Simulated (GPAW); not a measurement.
## Work function of honeycomb AsSb monolayer at several levels

Wanted: work functions and dipole of honeycomb AsSb monolayer, with the cost of each level. Where a layer proves gapped, the work function hangs on where the smearing puts the Fermi level, and the band edges take its place.

Main program and level: GPAW 26.7.0; GPAW, PAW setups; layer in a repeated cell with vacuum, relaxation of atoms and in-plane cell, in the first sound run; inputs show where later runs differ.

## (1) Set-up

The cell holds 2 atoms: 1 Sb and 1 As. Its edges and angles: a = 3.860 Å, b = 3.860 Å, c = 19.520 Å, α = 90.0°, β = 90.0°, γ = 120.0°. Vacuum lies along c.

## (2) Relaxation

Forces are removed first; all later runs use this geometry.

Input file run.py:

```python
import json
import numpy as np
from ase import Atoms
from ase.filters import FrechetCellFilter
from ase.optimize import BFGS
from gpaw import GPAW, PW

slab = Atoms(
    ['Sb', 'As'],
    positions=[
        [1.93000, 1.11429, 9.00000],
        [-0.00000, 2.22857, 10.52000]],
    cell=[[3.86, 0.0, 0.0], [-1.93, 3.34286, 0.0], [0.0, 0.0, 19.52]],
    pbc=[True, True, True])

slab.calc = GPAW(mode=PW(600), xc='PBE', kpts={'size': (9, 9, 1), 'gamma': True},
                 occupations={'name': 'fermi-dirac', 'width': 0.05}, nbands='160%',
                 convergence={'density': 1e-05}, maxiter=200,
                 symmetry={'tolerance': 1e-3}, txt='slab.txt')
result = {}
# The in-plane cell is free; stress needs a cell that repeats along all three vectors
path = []
opt = BFGS(FrechetCellFilter(slab, mask=[1, 1, 0, 0, 0, 1]), maxstep=0.2)
opt.attach(lambda: path.append((slab.get_potential_energy(), slab.positions.tolist(), slab.get_forces().tolist())))
result['relaxed'] = bool(opt.run(fmax=0.02, steps=45))
result['path'] = path
result['cell'] = slab.cell.tolist()
print('in-plane lattice', slab.cell.cellpar().round(4)[[0, 1, 5]])
energy = slab.get_potential_energy()
fermi = slab.calc.get_fermi_level()
v = slab.calc.get_electrostatic_potential().mean((0, 1)) - fermi
n = slab.calc.get_pseudo_density().mean((0, 1))
L = slab.cell[2, 2]
z = np.arange(len(v)) * L / len(v)
low, high = slab.positions[:, 2].min(), slab.positions[:, 2].max()
below, above = np.interp([low - 6.8, high + 6.8], z, v)
slopes = [np.interp(x, z, np.gradient(v, z)) for x in (low - 6.8, high + 6.8)]
eps = np.array([[slab.calc.get_eigenvalues(k, s) for k in range(len(slab.calc.get_ibz_k_points()))]
                for s in range(slab.calc.get_number_of_spins())]) - fermi
top, bottom = eps[eps < 0].max(), eps[eps > 0].min()
dipole = slab.get_dipole_moment()[2]
print(f'energy {energy:.4f} eV, Fermi level {fermi:.4f} eV, dipole {dipole:.5f} e A')
print(f'potential 6.8 A off the faces, from the Fermi level: lower {below:.4f} eV, upper {above:.4f} eV')
print(f'slope of the potential there: lower {slopes[0]:.5f}, upper {slopes[1]:.5f} eV/A')
print(f'nearest levels on the mesh: {top:.4f} and {bottom:.4f} eV')
print('magnetic moment', round(slab.get_magnetic_moment(), 3))
result.update(energy=energy, fermi=fermi, dipole=dipole, below=below, above=above, slopes=slopes, edges=[top, bottom],
              z=z.tolist(), v=v.tolist(), n=n.tolist(), positions=slab.positions.tolist(),
              forces=slab.get_forces(apply_constraint=False).tolist(), moments=slab.get_magnetic_moments().tolist())
json.dump(result, open('result.json', 'w'))
```

Command:

```console
> OMP_NUM_THREADS=1 OPENBLAS_NUM_THREADS=1 python run.py
```

The program printed:

```text
Step          Energy          fmax
BFGS:    0       -8.988542        0.092853
BFGS:    1       -8.988758        0.062183
BFGS:    2       -8.988927        0.011070
in-plane lattice [  3.8583   3.8583 120.    ]
energy -8.9889 eV, Fermi level -2.1342 eV, dipole -0.03075 e A
potential 6.8 A off the faces, from the Fermi level: lower 4.3897 eV, upper 4.4869 eV
slope of the potential there: lower -0.02208, upper -0.02207 eV/A
nearest levels on the mesh: -0.7171 and 0.7723 eV
magnetic moment 0.0
```

It took 2.2 min on 1 thread of Arm Neoverse N1, shared host; peak memory 0.32 GiB.

Numbers from this step:

- dipole along the normal: -0.03075 e·Å
- levels nearest the Fermi level on the mesh: -0.7171, 0.7723 eV from the Fermi level

The electrostatic potential energy of an electron (without an applied field's), less the Fermi level, planar mean by z:

```tsv
z (Å)	electrostatic potential energy of an electron (without an applied field's), less the Fermi level, planar mean (eV)
0.0	4.44
0.5	4.43
1.0	4.42
1.5	4.41
2.0	4.39
2.5	4.38
3.0	4.37
3.5	4.36
4.0	4.35
4.5	4.34
5.0	4.33
5.5	4.31
6.0	4.29
6.5	4.22
7.0	4.01
7.5	3.29
8.0	0.728
8.5	-7.18
9.0	-16.3
9.5	-8.99
10.0	-6.69
10.5	-12.0
11.0	-4.04
11.5	2.21
12.0	3.99
12.5	4.44
13.0	4.54
13.5	4.56
14.0	4.56
14.5	4.55
15.0	4.54
15.5	4.53
16.0	4.52
16.5	4.50
17.0	4.49
17.5	4.48
18.0	4.47
18.5	4.46
19.0	4.45
```

Table of pseudo valence density, planar mean by z:

```tsv
z (Å)	pseudo valence density, planar mean (e/Å³)
5	5.8e-5
6	7.6e-4
7	0.0102
8	0.118
9	1.19
10	0.325
11	0.221
12	0.0259
13	0.00167
14	1.1e-4
```

The relaxation lowered the energy of the cell by 3.8e-4 eV (energies extrapolated to zero smearing; the optimiser's log prints free energies). The largest force left on a free atom is 0.0036 eV/Å.

## (3) The slab's potential

With the geometry fixed, the planar mean of the potential gives the vacuum level on each side.

This step: GPAW, PAW setups; slab in vacuum (GPAW 26.7.0).

run.py, as its differences from that of step 2:

```diff
@@ -3,4 +3,2 @@
 from ase import Atoms
-from ase.filters import FrechetCellFilter
-from ase.optimize import BFGS
 from gpaw import GPAW, PW
@@ -10,20 +8,13 @@
     positions=[
-        [1.93000, 1.11429, 9.00000],
-        [-0.00000, 2.22857, 10.52000]],
-    cell=[[3.86, 0.0, 0.0], [-1.93, 3.34286, 0.0], [0.0, 0.0, 19.52]],
-    pbc=[True, True, True])
+        [1.92917, 1.11381, 9.00000],
+        [-0.00000, 2.22761, 10.51210]],
+    cell=[[3.85833, -0.0, 0.0], [-1.92917, 3.34142, 0.0], [0.0, 0.0, 19.5121]],
+    pbc=[True, True, False])
 
-slab.calc = GPAW(mode=PW(600), xc='PBE', kpts={'size': (9, 9, 1), 'gamma': True},
+slab.calc = GPAW(mode=PW(400), xc='PBE', kpts={'size': (9, 9, 1), 'gamma': True},
                  occupations={'name': 'fermi-dirac', 'width': 0.05}, nbands='160%',
                  convergence={'density': 1e-05}, maxiter=200,
+                 poissonsolver={'dipolelayer': 'xy'},
                  symmetry={'tolerance': 1e-3}, txt='slab.txt')
 result = {}
-# The in-plane cell is free; stress needs a cell that repeats along all three vectors
-path = []
-opt = BFGS(FrechetCellFilter(slab, mask=[1, 1, 0, 0, 0, 1]), maxstep=0.2)
-opt.attach(lambda: path.append((slab.get_potential_energy(), slab.positions.tolist(), slab.get_forces().tolist())))
-result['relaxed'] = bool(opt.run(fmax=0.02, steps=45))
-result['path'] = path
-result['cell'] = slab.cell.tolist()
-print('in-plane lattice', slab.cell.cellpar().round(4)[[0, 1, 5]])
 energy = slab.get_potential_energy()
```

The program printed:

```text
energy -8.8598 eV, Fermi level -2.1342 eV, dipole -0.02423 e A
potential 6.8 A off the faces, from the Fermi level: lower 4.2715 eV, upper 4.6092 eV
slope of the potential there: lower -0.00003, upper 0.00001 eV/A
nearest levels on the mesh: -0.7170 and 0.7722 eV
magnetic moment 0.0
```

Run time: 26 s. Hardware: 1 thread; peak memory 0.19 GiB.

This step gave:

```
dipole along the normal                    : -0.02423 e·Å
levels nearest the Fermi level on the mesh : -0.7170, 0.7722 eV from the Fermi level
upper work function                        : 4.609 eV
lower work function                        : 4.271 eV
upper ionisation energy                    : 5.326 eV
```

The electrostatic potential energy of an electron (without an applied field's), less the Fermi level, planar mean by z:

```tsv
z (Å)	electrostatic potential energy of an electron (without an applied field's), less the Fermi level, planar mean (eV)
0.0	4.44
0.5	4.27
1.0	4.27
1.5	4.27
2.0	4.27
2.5	4.27
3.0	4.27
3.5	4.27
4.0	4.27
4.5	4.27
5.0	4.27
5.5	4.27
6.0	4.25
6.5	4.20
7.0	3.99
7.5	3.27
8.0	0.682
8.5	-7.29
9.0	-16.3
9.5	-8.98
10.0	-6.74
10.5	-12.0
11.0	-3.99
11.5	2.24
12.0	4.00
12.5	4.45
13.0	4.57
13.5	4.60
14.0	4.61
14.5	4.61
15.0	4.61
15.5	4.61
16.0	4.61
16.5	4.61
17.0	4.61
17.5	4.61
18.0	4.61
18.5	4.61
19.0	4.61
```

Pseudo valence density, planar mean against z:

z (Å), pseudo valence density, planar mean (e/Å³) and a bar:
```
        5       0.00 
        6       0.00 
        7       0.01 
        8       0.12 ###
        9       1.16 ##############################
       10       0.33 ########
       11       0.21 ######
       12       0.03 #
       13       0.00 
       14       0.00
```

The layer is gapped, so the Fermi level lies somewhere inside the gap, set by smearing and numerics, and these work functions are no property of the material; the band edges below the vacuum level are. The potential is flat to 2.8e-5 eV/Å where it is read, so the vacuum is wide enough.

## (4) Self-consistent run: xc = "RPBE"

The same geometry under RPBE, to see how far the functional moves the levels against the vacuum.

run.py, as its differences from that of step 3:

```diff
@@ -13,3 +13,3 @@
 
-slab.calc = GPAW(mode=PW(400), xc='PBE', kpts={'size': (9, 9, 1), 'gamma': True},
+slab.calc = GPAW(mode=PW(400), xc='RPBE', kpts={'size': (9, 9, 1), 'gamma': True},
                  occupations={'name': 'fermi-dirac', 'width': 0.05}, nbands='160%',
```

The program printed:

```text
energy -8.3044 eV, Fermi level -2.0200 eV, dipole -0.02499 e A
potential 6.8 A off the faces, from the Fermi level: lower 4.1546 eV, upper 4.5030 eV
slope of the potential there: lower -0.00003, upper 0.00001 eV/A
nearest levels on the mesh: -0.7449 and 0.7998 eV
magnetic moment 0.0
```

It took 26 s on 1 thread; peak memory 0.19 GiB.

Numbers from this step:

```
dipole along the normal                    : -0.02499 e·Å
levels nearest the Fermi level on the mesh : -0.7449, 0.7998 eV from the Fermi level
upper work function                        : 4.503 eV
lower work function                        : 4.155 eV
upper ionisation energy                    : 5.248 eV
```

Electrostatic potential energy of an electron (without an applied field's), less the Fermi level, planar mean against z:

```tsv
z (Å)	electrostatic potential energy of an electron (without an applied field's), less the Fermi level, planar mean (eV)
0	4.33
1	4.15
2	4.15
3	4.15
4	4.15
5	4.15
6	4.13
7	3.87
8	0.557
9	-16.5
10	-6.86
11	-4.10
12	3.89
13	4.46
14	4.50
15	4.50
16	4.50
17	4.50
18	4.50
19	4.50
```

The pseudo valence density, planar mean by z:

```tsv
z (Å)	pseudo valence density, planar mean (e/Å³)
0.00	0
0.65	0
1.30	0
1.95	0
2.60	0
3.25	1.6e-6
3.90	3.4e-6
4.55	2.2e-5
5.42	1.9e-4
6.07	9.5e-4
6.72	0.00489
7.37	0.0263
8.02	0.124
8.67	0.692
9.32	0.758
9.97	0.332
10.62	0.151
11.27	0.154
11.92	0.0309
12.57	0.00511
13.22	9.0e-4
13.88	1.7e-4
14.74	1.9e-5
15.39	1.6e-6
16.04	2.0e-6
16.69	0
17.34	0
17.99	0
18.64	0
19.30	0
```

Force by atom:

```tsv
atom	x (eV/Å)	y (eV/Å)	z (eV/Å)	size
Sb1	0.000	0.000	-0.131	0.131
As2	0.000	0.000	0.131	0.131
```

The highest filled level lies 0.745 eV under the Fermi level, so the ionisation energy from the upper face is 4.503 + 0.745 = 5.248 eV, against 5.326 eV in the base run.

## (5) Self-consistent run: xc = "vdW-DF2"

The same geometry under vdW-DF2, to see how far the functional moves the levels against the vacuum (the van der Waals functionals take revPBE setups).

run.py, as its differences from that of step 4:

```diff
@@ -13,3 +13,3 @@
 
-slab.calc = GPAW(mode=PW(400), xc='RPBE', kpts={'size': (9, 9, 1), 'gamma': True},
+slab.calc = GPAW(mode=PW(400), xc='vdW-DF2', kpts={'size': (9, 9, 1), 'gamma': True},
                  occupations={'name': 'fermi-dirac', 'width': 0.05}, nbands='160%',
```

The program printed:

```text
energy -174.1356 eV, Fermi level -2.4137 eV, dipole -0.02805 e A
potential 6.8 A off the faces, from the Fermi level: lower 4.6071 eV, upper 4.9984 eV
slope of the potential there: lower -0.00015, upper 0.00010 eV/A
nearest levels on the mesh: -0.6551 and 0.6371 eV
magnetic moment 0.0
```

The job ended after 42 s (1 thread; peak memory 0.34 GiB).

This step gave:

| Property | Result |
| --- | --- |
| dipole along the normal | -0.02805 e·Å |
| levels nearest the Fermi level on the mesh | -0.6551, 0.6371 eV from the Fermi level |
| upper work function | 4.998 eV |
| lower work function | 4.607 eV |
| upper ionisation energy | 5.654 eV |

Electrostatic potential energy of an electron (without an applied field's), less the Fermi level, planar mean against z:

```tsv
z (Å)	electrostatic potential energy of an electron (without an applied field's), less the Fermi level, planar mean (eV)
0.0	4.80
0.5	4.61
1.0	4.61
1.5	4.61
2.0	4.61
2.5	4.61
3.0	4.61
3.5	4.61
4.0	4.61
4.5	4.61
5.0	4.60
5.5	4.60
6.0	4.57
6.5	4.50
7.0	4.26
7.5	3.44
8.0	0.748
8.5	-7.32
9.0	-16.4
9.5	-9.04
10.0	-6.76
10.5	-12.0
11.0	-3.91
11.5	2.41
12.0	4.28
12.5	4.80
13.0	4.94
13.5	4.98
14.0	4.99
14.5	5.00
15.0	5.00
15.5	5.00
16.0	5.00
16.5	5.00
17.0	5.00
17.5	5.00
18.0	5.00
18.5	5.00
19.0	5.00
```

The highest filled level lies 0.655 eV under the Fermi level, so the ionisation energy from the upper face is 4.998 + 0.655 = 5.654 eV, against 5.326 eV in the base run.

## (6) OptPBE vdW: xc = "optPBE-vdW"

The same geometry under optPBE-vdW, to see how far the functional moves the levels against the vacuum (the van der Waals functionals take revPBE setups).

run.py, as its differences from that of step 5:

```diff
@@ -13,3 +13,3 @@
 
-slab.calc = GPAW(mode=PW(400), xc='vdW-DF2', kpts={'size': (9, 9, 1), 'gamma': True},
+slab.calc = GPAW(mode=PW(400), xc='optPBE-vdW', kpts={'size': (9, 9, 1), 'gamma': True},
                  occupations={'name': 'fermi-dirac', 'width': 0.05}, nbands='160%',
```

The program printed:

```text
energy -35.6247 eV, Fermi level -2.2768 eV, dipole -0.02713 e A
potential 6.8 A off the faces, from the Fermi level: lower 4.4363 eV, upper 4.8147 eV
slope of the potential there: lower -0.00003, upper 0.00002 eV/A
nearest levels on the mesh: -0.7218 and 0.7766 eV
magnetic moment 0.0
```

Elapsed: 40 s, on 1 thread; peak memory 0.34 GiB.

This step gave:

```
dipole along the normal                    : -0.02713 e·Å
levels nearest the Fermi level on the mesh : -0.7218, 0.7766 eV from the Fermi level
upper work function                        : 4.815 eV
lower work function                        : 4.436 eV
upper ionisation energy                    : 5.536 eV
```

The highest filled level lies 0.722 eV under the Fermi level, so the ionisation energy from the upper face is 4.815 + 0.722 = 5.536 eV, against 5.326 eV in the base run.

## (7) Self-consistent run: xc = "revPBE"

The same geometry under revPBE, to see how far the functional moves the levels against the vacuum.

run.py, as its differences from that of step 6:

```diff
@@ -13,3 +13,3 @@
 
-slab.calc = GPAW(mode=PW(400), xc='optPBE-vdW', kpts={'size': (9, 9, 1), 'gamma': True},
+slab.calc = GPAW(mode=PW(400), xc='revPBE', kpts={'size': (9, 9, 1), 'gamma': True},
                  occupations={'name': 'fermi-dirac', 'width': 0.05}, nbands='160%',
```

The program printed:

```text
energy -8.3739 eV, Fermi level -2.0286 eV, dipole -0.02464 e A
potential 6.8 A off the faces, from the Fermi level: lower 4.1587 eV, upper 4.5021 eV
slope of the potential there: lower -0.00003, upper 0.00001 eV/A
nearest levels on the mesh: -0.7406 and 0.7954 eV
magnetic moment 0.0
```

The job ended after 26 s (1 thread; peak memory 0.19 GiB).

Numbers from this step:

* dipole along the normal: -0.02464 e·Å
* levels nearest the Fermi level on the mesh: -0.7406, 0.7954 eV from the Fermi level
* upper work function: 4.502 eV
* lower work function: 4.159 eV
* upper ionisation energy: 5.243 eV

The highest filled level lies 0.741 eV under the Fermi level, so the ionisation energy from the upper face is 4.502 + 0.741 = 5.243 eV, against 5.326 eV in the base run.

## (8) Self-consistent run: xc = "LDA"

The same geometry under LDA, to see how far the functional moves the levels against the vacuum.

run.py, as its differences from that of step 7:

```diff
@@ -13,3 +13,3 @@
 
-slab.calc = GPAW(mode=PW(400), xc='revPBE', kpts={'size': (9, 9, 1), 'gamma': True},
+slab.calc = GPAW(mode=PW(400), xc='LDA', kpts={'size': (9, 9, 1), 'gamma': True},
                  occupations={'name': 'fermi-dirac', 'width': 0.05}, nbands='160%',
```

The program printed:

```text
energy -9.9274 eV, Fermi level -2.4118 eV, dipole -0.02359 e A
potential 6.8 A off the faces, from the Fermi level: lower 4.5402 eV, upper 4.8688 eV
slope of the potential there: lower -0.00003, upper 0.00001 eV/A
nearest levels on the mesh: -0.6793 and 0.7345 eV
magnetic moment 0.0
```

Run time: 24 s. Hardware: 1 thread; peak memory 0.18 GiB.

Numbers from this step:

```yaml
dipole_along_the_normal: -0.02359 e·Å
levels_nearest_the_fermi_level_on_the_mesh: -0.6793, 0.7345 eV from the Fermi level
upper_work_function: 4.869 eV
lower_work_function: 4.540 eV
upper_ionisation_energy: 5.548 eV
```

Electrostatic potential energy of an electron (without an applied field's), less the Fermi level, planar mean against z:

z (Å), electrostatic potential energy of an electron (without an applied field's), less the Fermi level, planar mean (eV) and a bar from the least value:
```
      0.0        4.7 ##############################
      0.5        4.5 ##############################
      1.0        4.5 ##############################
      1.5        4.5 ##############################
      2.0        4.5 ##############################
      2.5        4.5 ##############################
      3.0        4.5 ##############################
      3.5        4.5 ##############################
      4.0        4.5 ##############################
      4.5        4.5 ##############################
      5.0        4.5 ##############################
      5.5        4.5 ##############################
      6.0        4.5 #############################
      6.5        4.5 #############################
      7.0        4.3 #############################
      7.5        3.6 ############################
      8.0        1.0 ########################
      8.5       -6.9 #############
      9.0      -16.0 
      9.5       -8.6 ###########
     10.0       -6.4 ##############
     10.5      -11.7 ######
     11.0       -3.7 ##################
     11.5        2.5 ###########################
     12.0        4.3 #############################
     12.5        4.7 ##############################
     13.0        4.8 ##############################
     13.5        4.9 ##############################
     14.0        4.9 ##############################
     14.5        4.9 ##############################
     15.0        4.9 ##############################
     15.5        4.9 ##############################
     16.0        4.9 ##############################
     16.5        4.9 ##############################
     17.0        4.9 ##############################
     17.5        4.9 ##############################
     18.0        4.9 ##############################
     18.5        4.9 ##############################
     19.0        4.9 ##############################
```

The highest filled level lies 0.679 eV under the Fermi level, so the ionisation energy from the upper face is 4.869 + 0.679 = 5.548 eV, against 5.326 eV in the base run.

## (9) Real-space grid: mode = "fd"

A real-space grid is a second complete basis, so it checks the plane-wave result.

run.py, as its differences from that of step 8:

```diff
@@ -3,3 +3,3 @@
 from ase import Atoms
-from gpaw import GPAW, PW
+from gpaw import GPAW
 
@@ -13,3 +13,3 @@
 
-slab.calc = GPAW(mode=PW(400), xc='LDA', kpts={'size': (9, 9, 1), 'gamma': True},
+slab.calc = GPAW(mode='fd', h=0.18, xc='PBE', kpts={'size': (9, 9, 1), 'gamma': True},
                  occupations={'name': 'fermi-dirac', 'width': 0.05}, nbands='160%',
```

The program printed:

```text
energy -9.0068 eV, Fermi level -4.4412 eV, dipole -0.02410 e A
potential 6.8 A off the faces, from the Fermi level: lower 4.2729 eV, upper 4.6094 eV
slope of the potential there: lower -0.00000, upper 0.00000 eV/A
nearest levels on the mesh: -0.7171 and 0.7727 eV
magnetic moment 0.0
```

Wall time 84 s (1 thread); peak memory 0.4 GiB.

This step gave:

```
dipole along the normal                    : -0.02410 e·Å
levels nearest the Fermi level on the mesh : -0.7171, 0.7727 eV from the Fermi level
upper work function                        : 4.609 eV
lower work function                        : 4.273 eV
upper ionisation energy                    : 5.327 eV
```

The highest filled level lies 0.717 eV under the Fermi level, so the ionisation energy from the upper face is 4.609 + 0.717 = 5.327 eV, against 5.326 eV in the base run.

[end of part 1 of 2]

[Logs are printed without paths, hosts, clocks, repeated set-up lines and the standing remarks that a program may print on its own settings, such as how far it seeks lower states.]

[Hosts, paths, dates, database ids (printed as entryN), source tags and the programs' standing remarks are cut or masked in the printed files.]
